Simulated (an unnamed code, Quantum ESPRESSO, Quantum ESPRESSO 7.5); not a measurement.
## 1T-HfS2, layer by layer

Aim: screening, gap and ionisation potential of 1T-HfS2 against the number of layers.

Main program and level: Quantum ESPRESSO 7.5; plane-wave DFT, vdW-DF-cx, GBRV ultrasoft pseudopotentials made under PBE (geometry by the unnamed code with PAW datasets; geometry under PBE and PBE-D3(BJ)).

### Step 1. Starting point

The cell holds 3 atoms: 2 S and 1 Hf. Its edges and angles: a = 3.640 Å, b = 3.640 Å, c = 20.212 Å, α = 90.0°, β = 90.0°, γ = 120.0°. It derives from HfS2. Vacuum lies along c.

### Step 2. Relaxation with the unnamed code, 1 layer

The geometry comes first, from a plane-wave PAW code, so that the later runs on this slab share one structure.

input.yaml reads:

```yaml
crystal:
  lattice:
    - [3.64, 0.0, 0.0]
    - [-1.82, 3.1523324698, 0.0]
    - [0.0, 0.0, 20.2121591907]
  atoms:
    - { symbol: S, position: [0.6666666667, 0.3333333333, 0.4205389399] }
    - { symbol: Hf, position: [0.0, 0.0, 0.5] }
    - { symbol: S, position: [0.3333333333, 0.6666666667, 0.5794610601] }
kpoints:
  mp_grid: { grid: [12, 12, 1] }
hamiltonian:
  xc: pbe
scf:
  occupations: { method: fermi_dirac, width: 0.05 }
  convergence: { dr2_threshold: 1.0e-08 }
efield:
  axis: 3
  dipole_correction: true
  ramp_position: 0.97
  ramp_width: 0.04
relax:
  f_tol: 0.01
  cell: { fix: [c, alpha, beta] }
output:
  write_potential: true
  write_density: true
  volumetric_format: npy
```

Launch:

```console
> dft run input.yaml --threads 4 --pin off --max-ram 8192MiB --backend cpu --events-out ev --progress --plain --runs-dir out
```

Numbers of over 12 decimals in the logs are rounded to 6 here.

The log of the run:

```text
Warning: relax.cell: scf.convergence.dr2_threshold = 1e-8 eV is looser than the 3e-10 eV advised for a relaxation that steers and ends on the stress (1e-10 eV for each atom of the cell: 3). What an SCF threshold leaves in a stress goes as its square root, and in the free energy as the threshold itself, and one threshold admits the most on a small cell: [figures from the program's tests cut] Set scf.convergence.dr2_threshold to 3e-10 eV or tighter. The threshold is an SCF's pass mark: one that does not reach it within its budget of iterations ends unconverged, or closes short of it on a stop that the run arms, and scf.convergence.dr2_threshold's page says what that costs each kind of run
Engine: dft, x86_64-unknown-linux-gnu
Pseudopotentials: kind: paw
Pseudopotential: S, paw, valence charge 6, recommended cutoff 420 eV (normal), S.paw
Pseudopotential: Hf, paw, valence charge 26, recommended cutoff 420 eV (normal), Hf.paw
Functional definition: PBE
  parameter kappa = 0.804
  parameter beta = 0.066725
  exchange = pbe_x(kappa = kappa, mu = beta*pi^2/3)
  correlation = pbe_c(beta = beta)
Crystal: 3 atoms, lattice volume = 231.924 Å³
Basis set: ecut = 420 eV, 4447 PW (Γ), exchange–correlation on 50×50×288 points (8 copies of the dense FFT grid, shifted against one another)
Bands: 23, of which v1, the nominal top of the filled ones, is band 19 counted from 1 (18 counted from 0)
Symmetry: 6 space group operations
k-points: 19 of 144 (time reversal used)
Non-local potential: S, projectors of the file, l = 0: 2, l = 1: 2, l = 2: 2
Non-local potential: Hf, projectors of the file, l = 0: 3, l = 1: 2, l = 2: 2, l = 3: 3
PAW form: soft (Blöchl's): semilocal exchange-correlation on the pseudo side does not see the compensation charge
PAW one-centre angular grid: S, 110 points (default); XC on 64 Gauss nodes
PAW one-centre angular grid: Hf, 590 points (default); XC on 64 Gauss nodes
Initial density: superposition of atomic densities (neutral atoms: chi_scale 0, normalization atom), corrected by the library's trained network
Initial wavefunctions: pseudopotential atomic-orbital guess
Functional: x = pbe(κ = 0.804, μ = 0.219515), c = pbe(β = 0.066725)
SCF iter   1: F=—  HF=-17529.939053 eV  |F-HF|=—  |Δ(HF+E_count)|=         —  Δρ=8.46e-4  dr2=3.38e-3  ethr=1.77e-3  p=0.000 e·Å  D=8.25e-5 V/Å  ΔV_dip=-0.00 eV  dr2_dipole=3.05e-8  V_vac-E_F(+/−)=5.72/5.72 eV  ⟨swp⟩=7.5  Hψ=2091  notcnv=0
efield: sawtooth ramp at fractional position 0.9700 (set: `efield.ramp_position`, or a place that a band, a saddle search or an elastic batch's reference lends), width 0.0400; the density the first Hamiltonian is built on has a dipole p = 0.000 e·Å; the dipole correction subtracts the counter field D = 8.25e-5 V/Å, which shifts the + side's vacuum level by -0.00 eV against the − side's; the planar-averaged density in the ramp window peaks in size at 1.6e-5 e/Å³
preconditioner: auto → Resta (q_TF=auto, 2.018 Å⁻¹)  ε∞=2.3  [insulator: Δε(μ)=0.826 eV  Ē_g=11.504 eV  σ=0.050 eV  W_gap=1.00  n_scr=30 (ndim 8)  ℏωp=13.4 eV  f_vac=0.680  D(μ)=0.00/eV (n_scr^D=0)  ε∞_Penn≈2.3  vacuum switching on, ρ_ref=9.6e-3 e/Å³]
SCF iter   2: F=—  HF=-17529.938325 eV  |F-HF|=—  |Δ(HF+E_count)|=   7.28e-4  Δρ=5.05e-4  dr2=6.16e-4  ethr=8.90e-6  p=0.000 e·Å  D=1.31e-5 V/Å  ΔV_dip=-0.00 eV  dr2_dipole=1.52e-8  V_vac-E_F(+/−)=5.80/5.80 eV  ⟨swp⟩=2.1  Hψ=958  notcnv=0
SCF iter   3: F=—  HF=-17529.938718 eV  |F-HF|=—  |Δ(HF+E_count)|=   3.93e-4  Δρ=2.23e-4  dr2=2.16e-4  ethr=1.62e-6  p=0.000 e·Å  D=3.74e-5 V/Å  ΔV_dip=-0.00 eV  dr2_dipole=4.85e-8  V_vac-E_F(+/−)=5.83/5.83 eV  ⟨swp⟩=2.8  Hψ=800  notcnv=0
SCF iter   4: F=—  HF=-17529.938958 eV  |F-HF|=—  |Δ(HF+E_count)|=   2.40e-4  Δρ=7.30e-5  dr2=1.43e-5  ethr=5.69e-7  p=-0.000 e·Å  D=-3.37e-5 V/Å  ΔV_dip=0.00 eV  dr2_dipole=7.58e-8  V_vac-E_F(+/−)=5.85/5.85 eV  ⟨swp⟩=2.5  Hψ=749  notcnv=0
SCF iter   5: F=—  HF=-17529.938926 eV  |F-HF|=—  |Δ(HF+E_count)|=   3.30e-5  Δρ=2.08e-5  dr2=1.83e-6  ethr=3.75e-8  p=0.000 e·Å  D=6.26e-5 V/Å  ΔV_dip=-0.00 eV  dr2_dipole=2.62e-7  V_vac-E_F(+/−)=5.86/5.86 eV  ⟨swp⟩=2.2  Hψ=728  notcnv=0
SCF iter   6: F=—  HF=-17529.938993 eV  |F-HF|=—  |Δ(HF+E_count)|=   6.80e-5  Δρ=1.39e-5  dr2=1.80e-6  ethr=4.81e-9  p=-0.000 e·Å  D=-8.18e-5 V/Å  ΔV_dip=0.00 eV  dr2_dipole=4.34e-7  V_vac-E_F(+/−)=5.86/5.86 eV  ⟨swp⟩=2.0  Hψ=721  notcnv=0
SCF iter   7: F=—  HF=-17529.938994 eV  |F-HF|=—  |Δ(HF+E_count)|=   3.43e-7  Δρ=5.62e-6  dr2=5.25e-8  ethr=4.73e-9  p=0.000 e·Å  D=9.37e-7 V/Å  ΔV_dip=-0.00 eV  dr2_dipole=1.56e-11  V_vac-E_F(+/−)=5.86/5.86 eV  ⟨swp⟩=2.0  Hψ=495  notcnv=0
SCF iter   8: F=-17529.938994 eV  HF=-17529.938994 eV  |F-HF|=5.15e-8  |Δ(HF+E_count)|=   3.07e-7  Δρ=1.69e-6  dr2=5.12e-9  ethr=2.63e-11  p=0.000 e·Å  D=7.02e-7 V/Å  ΔV_dip=-0.00 eV  dr2_dipole=4.30e-11  V_vac-E_F(+/−)=5.86/5.86 eV  ⟨swp⟩=9.9  Hψ=3314  notcnv=0
SCF 1 converged in 8 iterations: F = -17529.938994 eV  dr2 = 5.12e-9
  greatest PAW one-centre occupation: 0.999 electrons in one spin orbital (limit 2), on the Hf atom at site 1 (counted from 0), in its partial waves of l = 0
relax step   1: F+E_penalty+E_count = -17529.93899417 eV  Δ(F+E_penalty+E_count) = +0.000e0 eV  max|allowed force component| = 1.674e0 eV/Å  Δτ_max = 0.0000 Å  P = -2.212 GPa  Ω = 231.924 Å³  fix = [c, alpha, beta]  reactions: c -3.714 GPa  (8 SCF iters, accepted)
Crystal: 3 atoms, lattice volume = 230.845 Å³
Initial density: handed on by an earlier stage of this run
Initial wavefunctions: those handed on with the density
iter 1 solved again at ethr=7.02e-4 eV; its pass at ethr=3.10e-3 eV (dr2=2.67e-1 eV) is discarded
SCF iter   1: F=—  HF=-17530.253509 eV  |F-HF|=—  |Δ(HF+E_count)|=         —  Δρ=6.16e-3  dr2=3.23e-1  ethr=7.02e-4  p=0.000 e·Å  D=6.92e-7 V/Å  ΔV_dip=-0.00 eV  dr2_dipole=5.32e-12  V_vac-E_F(+/−)=5.98/5.98 eV  ⟨swp⟩=1.3  Hψ=2718  notcnv=0
efield: sawtooth ramp at fractional position 0.9700 (set: `efield.ramp_position`, or a place that a band, a saddle search or an elastic batch's reference lends), width 0.0400; the density the first Hamiltonian is built on has a dipole p = 0.000 e·Å; the dipole correction subtracts the counter field D = 6.92e-7 V/Å, which shifts the + side's vacuum level by -0.00 eV against the − side's; the planar-averaged density in the ramp window peaks in size at 3.5e-8 e/Å³
[...]
SCF iter   5: F=—  HF=-17530.205200 eV  |F-HF|=—  |Δ(HF+E_count)|=   3.48e-5  Δρ=3.43e-5  dr2=2.47e-6  ethr=6.41e-8  p=-0.000 e·Å  D=-4.95e-6 V/Å  ΔV_dip=0.00 eV  dr2_dipole=1.77e-9  V_vac-E_F(+/−)=5.78/5.78 eV  ⟨swp⟩=2.0  Hψ=721  notcnv=0
SCF iter   6: F=—  HF=-17530.205270 eV  |F-HF|=—  |Δ(HF+E_count)|=   7.08e-5  Δρ=7.17e-6  dr2=1.59e-7  ethr=6.49e-9  p=0.000 e·Å  D=1.83e-5 V/Å  ΔV_dip=-0.00 eV  dr2_dipole=1.62e-8  V_vac-E_F(+/−)=5.78/5.78 eV  ⟨swp⟩=2.0  Hψ=558  notcnv=0
SCF iter   7: F=—  HF=-17530.205270 eV  |F-HF|=—  |Δ(HF+E_count)|=   1.36e-7  Δρ=5.55e-6  dr2=4.87e-7  ethr=4.19e-10  p=-0.000 e·Å  D=-4.65e-5 V/Å  ΔV_dip=0.00 eV  dr2_dipole=1.18e-7  V_vac-E_F(+/−)=5.78/5.78 eV  ⟨swp⟩=2.4  Hψ=777  notcnv=0
SCF iter   8: F=-17530.205270 eV  HF=-17530.205270 eV  |F-HF|=5.24e-10  |Δ(HF+E_count)|=   6.36e-8  Δρ=7.90e-7  dr2=1.14e-9  ethr=2.63e-11  p=0.000 e·Å  D=8.85e-7 V/Å  ΔV_dip=-0.00 eV  dr2_dipole=1.54e-12  V_vac-E_F(+/−)=5.78/5.78 eV  ⟨swp⟩=8.0  Hψ=3396  notcnv=0
SCF 3 converged in 8 iterations: F = -17530.205270 eV  dr2 = 1.14e-9
relax step   3: F+E_penalty+E_count = -17530.20527042 eV  Δ(F+E_penalty+E_count) = -2.529e-2 eV  max|allowed force component| = 5.738e-2 eV/Å  Δτ_max = 0.0394 Å  P = -0.100 GPa  Ω = 233.657 Å³  energy of the carried Pulay correction = -6.283e-5 eV  fix = [c, alpha, beta]  reactions: c -0.115 GPa  (8 SCF iters, accepted)
[...]
relax step   4: F+E_penalty+E_count = -17530.20558606 eV  Δ(F+E_penalty+E_count) = -3.156e-4 eV  max|allowed force component| = 2.201e-3 eV/Å  Δτ_max = 0.0039 Å  P = -0.005 GPa  Ω = 233.408 Å³  energy of the carried Pulay correction = -5.384e-5 eV  fix = [c, alpha, beta]  reactions: c -0.005 GPa  (6 SCF iters, accepted)
Initial wavefunctions: pseudopotential atomic-orbital guess (no wavefunctions were taken with the density)
iter 1 solved again at ethr=1.88e-7 eV; its pass at ethr=3.10e-3 eV (dr2=7.15e-5 eV) is discarded
SCF iter   1: F=—  HF=-17530.205601 eV  |F-HF|=—  |Δ(HF+E_count)|=         —  Δρ=3.86e-6  dr2=9.31e-9  ethr=1.88e-7  p=-0.000 e·Å  D=-1.35e-6 V/Å  ΔV_dip=0.00 eV  dr2_dipole=2.20e-10  V_vac-E_F(+/−)=5.78/5.78 eV  ⟨swp⟩=4.2  Hψ=3745  notcnv=0
efield: sawtooth ramp at fractional position 0.9700 (set: `efield.ramp_position`, or a place that a band, a saddle search or an elastic batch's reference lends), width 0.0400; the density the first Hamiltonian is built on has a dipole p = -0.000 e·Å; the dipole correction subtracts the counter field D = -1.35e-6 V/Å, which shifts the + side's vacuum level by +0.00 eV against the − side's; the planar-averaged density in the ramp window peaks in size at 4.9e-8 e/Å³
eigensolver tolerance schedule: the retry pair's looser diagonalisation over-reported the residual by 7683.12 of it (diagonalisation noise at 0.87 of the residual, at the tolerance the schedule requests for it); recorded, not acted on — ethr = c·dr2/N_el stays at c = 1.0e-1
preconditioner: auto → Resta (q_TF=auto, 2.016 Å⁻¹)  ε∞=2.3  [insulator: Δε(μ)=1.307 eV  Ē_g=11.674 eV  σ=0.050 eV  W_gap=1.00  n_scr=30 (ndim 8)  ℏωp=13.3 eV  f_vac=0.694  D(μ)=0.00/eV (n_scr^D=0)  ε∞_Penn≈2.3  vacuum switching on, ρ_ref=9.9e-3 e/Å³]
SCF iter   2: F=—  HF=-17530.205649 eV  |F-HF|=—  |Δ(HF+E_count)|=   4.81e-5  Δρ=2.90e-6  dr2=2.06e-8  ethr=2.45e-11  p=0.000 e·Å  D=2.82e-6 V/Å  ΔV_dip=-0.00 eV  dr2_dipole=3.64e-10  V_vac-E_F(+/−)=5.78/5.78 eV  ⟨swp⟩=4.1  Hψ=1363  notcnv=0
SCF iter   3: F=-17530.205650 eV  HF=-17530.205649 eV  |F-HF|=4.20e-7  |Δ(HF+E_count)|=   2.99e-7  Δρ=1.42e-6  dr2=1.70e-9  ethr=2.45e-11  p=-0.000 e·Å  D=-9.75e-7 V/Å  ΔV_dip=0.00 eV  dr2_dipole=7.59e-11  V_vac-E_F(+/−)=5.78/5.78 eV  ⟨swp⟩=9.5  Hψ=3550  notcnv=0
SCF 5 converged in 3 iterations: F = -17530.205650 eV  dr2 = 1.70e-9
relax step   5: F+E_penalty+E_count = -17530.20564979 eV  Δ(F+E_penalty+E_count) = -6.373e-5 eV  max|allowed force component| = 2.237e-3 eV/Å  Δτ_max = 0.0000 Å  P = -0.004 GPa  Ω = 233.408 Å³  fix = [c, alpha, beta]  reactions: c -0.004 GPa  stress off target by 4.14e-3 GPa on what of the cell is left free  SCF on the basis re-selected at this cell (its energy is not comparable with the rows above)  (3 SCF iters)
basis re-selected at this cell: Δ(F+E_penalty+E_count) = -6.373e-5 eV, ΔP = +0.001 GPa vs the last step (what re-selecting the basis moved, of the pressure what is left beyond the Pulay correction that the steps carried, after the strain that the cell walked since its last selection, with what the two solves' SCF thresholds leave and, on support functions, any second-order correction that the steps lacked; it is no m [...]
WARN: The input density's exchange-correlation potential varies sharply where the density is thin. Do not read a vacuum level from v_tot or v_xc, or from such a field of the output density. On a cell that repeats whose density bears no net charge and no dipole along the vacuum's axis use v_es (v_loc + v_h of the components); under efield.dipole_correction with no amplitude use v_es + v_field, which holds any external [...]
SCF converged after 3 iterations
Free energy (F): -17530.205650 eV
Harris-Foulkes:  -17530.205649 eV  (|F-HF|=4.20e-7)
Internal energy: -17530.205650 eV  (E = F + TS)
E sigma→0 (E₀):  -17530.205650 eV
Entropy (-TS):   -0.000000 eV (-0.000 meV/atom)
Fermi energy:    -1.378517 eV
Dipole field:    D = 0.000010 V/Å  (p = 0.000013 e·Å, saw-weighted, corrected)
Work function:   Φ+ = 5.7770 eV   Φ− = 5.7772 eV
Levels:          The Fermi level and band energies are counted from a zero that moves with the ramp; work functions are not
--- Per-component energies (eV) ---
  E_band       = -624.331187
  E_kinetic    = 633.001552
  E_local      = -33009.396392  (includes V_loc(G=0)·N_el)
  E_nonlocal   = -1187.009014
  E_hartree    = 15981.745503
  E_xc         = -493.549968
  E_vxc        = -440.023896  (∫ρ·V_xc dr)
  E_paw        = -8127.195278  (= ΣΔE_a)
  E_vpaw       = 1415.606720  (= ΣTr[D̂ρ^β])
  E_aug_tail   = 0.000002  (compensation charges beyond the density's cutoff)
  E_efield     = 0.000000  (sawtooth field / dipole correction)
  E_vefield    = -0.000076  (∫n·V_field dr)
  E_ewald      = 8672.197946
  E_smearing   = -0.000000  (= −TS)
  E_closure    = 0.000000  (closes the sum)
  Σ components = -17530.205650   (vs F -17530.205650, Δ=0.00e0)
--- Forces (eV/Å), atoms counted from 1 ---
  atom   1  S      0.00000000     0.00000000     0.00223044
  atom   2  Hf     0.00000000    -0.00000000     0.00000253
  atom   3  S      0.00000000    -0.00000000    -0.00223861
  max |Σ_I F_I| component: 5.64e-6 eV/Å
--- Stress (GPa, compression-positive) ---
       -0.004136       0.000000       0.000000
        0.000000      -0.004136       0.000000
        0.000000       0.000000      -0.004390
  P = ⅓ Tr σ = -0.0042 GPa (-0.042 kbar)
--- Band table (eV; the first three rows and the last of 19) ---
  k-point 0: bands = [... 15 lower, -4.6042, -2.8360, -2.0070, -2.0070, 0.0664, 0.0664, 0.8106, 3.3041]
  k-point 1: bands = [... 15 lower, -4.5623, -2.6762, -2.5048, -2.2023, 0.0942, 0.3123, 0.9679, 3.2351]
  k-point 2: bands = [... 15 lower, -4.4588, -3.4834, -2.5770, -2.4534, -0.0536, 0.8211, 1.3256, 2.8770]
  k-point 18: bands = [... 15 lower, -5.3759, -3.8166, -3.8166, -3.7482, 0.7772, 1.6183, 1.6183, 3.8972]
--- Relaxed structure (4 steps of the walk, 4 accepted, 1 SCFs on fresh bases) ---
  F+E_penalty+E_count = -17530.20564979 eV   max|allowed force component| = 2.237e-3 eV/Å   (the final SCF, on the basis selected at the relaxed cell)
  cell:  # Å, volume = 233.4079 Å³
    - [3.651625, 0.0, 0]
    - [-1.825812, 3.162400, 0]
    - [0, 0, 20.2121591907]
  atoms:
    - { symbol: S, position: [0.666667, 0.333333, 0.428427] }
    - { symbol: Hf, position: [0, 0, 0.500000] }
    - { symbol: S, position: [0.333333, 0.666667, 0.571573] }
```

Elapsed: 18 s, on 4 threads of Intel Xeon at 2.70GHz, shared host; peak memory 0.58 GiB; 51 s of CPU time.

Step by step:

```csv
step,energy less that of the first step (eV),largest force component (eV/Å),pressure (GPa),volume (Å³)
1,0.0000,1.6737,-2.21,231.92
2,-0.2410,0.5368,0.95,230.84
3,-0.2663,0.0574,-0.10,233.66
4,-0.2666,0.0022,0.00,233.41
5*,-0.2667,0.0022,0.00,233.41
```

Relaxation steps marked * repeat the geometry before them on a plane-wave basis chosen anew for their cell, so energy and pressure can jump there.

```csv
cell as run,before,after,change
a (Å),3.640,3.652,+0.3 %
b (Å),3.640,3.652,+0.3 %
```

The atoms that moved most (Å, along periodic axes as changes of fractional coordinates times the final cell, across vacuum about the mean position):

```csv
atom,dx,dy,dz,length
S3,0.000,0.000,-0.159,0.159
S1,0.000,0.000,0.159,0.159
```

Final coordinates:

```xyz
3
Lattice="3.6516 0.0000 0.0000 -1.8258 3.1624 0.0000 0.0000 0.0000 20.2122" Properties=species:S:1:pos:R:3
S     1.8258    1.0541    8.6594
Hf    0.0000    0.0000   10.1061
S     0.0000    2.1083   11.5527
```

Numbers from this step:

| Item | Value |
| --- | --- |
| free energy | -17530.2056 eV |
| Fermi energy | -1.379 eV |
| gap by band count | 1.307 eV |
| symmetry operations | 6 |
| dipole along the normal | 1.27e-5 e·Å |
| vacuum level at the upper face over a Fermi level inside the gap | 5.777 eV |
| vacuum level at the lower face over a Fermi level inside the gap | 5.777 eV |

(Part 1 of 8 ends here.)

[Logs are printed without paths, hosts, clocks, repeated set-up lines and the standing remarks that a program may print on its own settings, such as how far it seeks lower states.]

[Hosts, paths, dates, database ids (printed as entryN), source tags and the programs' standing remarks are cut or masked in the printed files.]

[Maps of the electrostatic potential energy from the unnamed code leave out the sawtooth potential of an applied field or a dipole correction, so their vacuum need not be flat; planar profiles and work functions include it.]
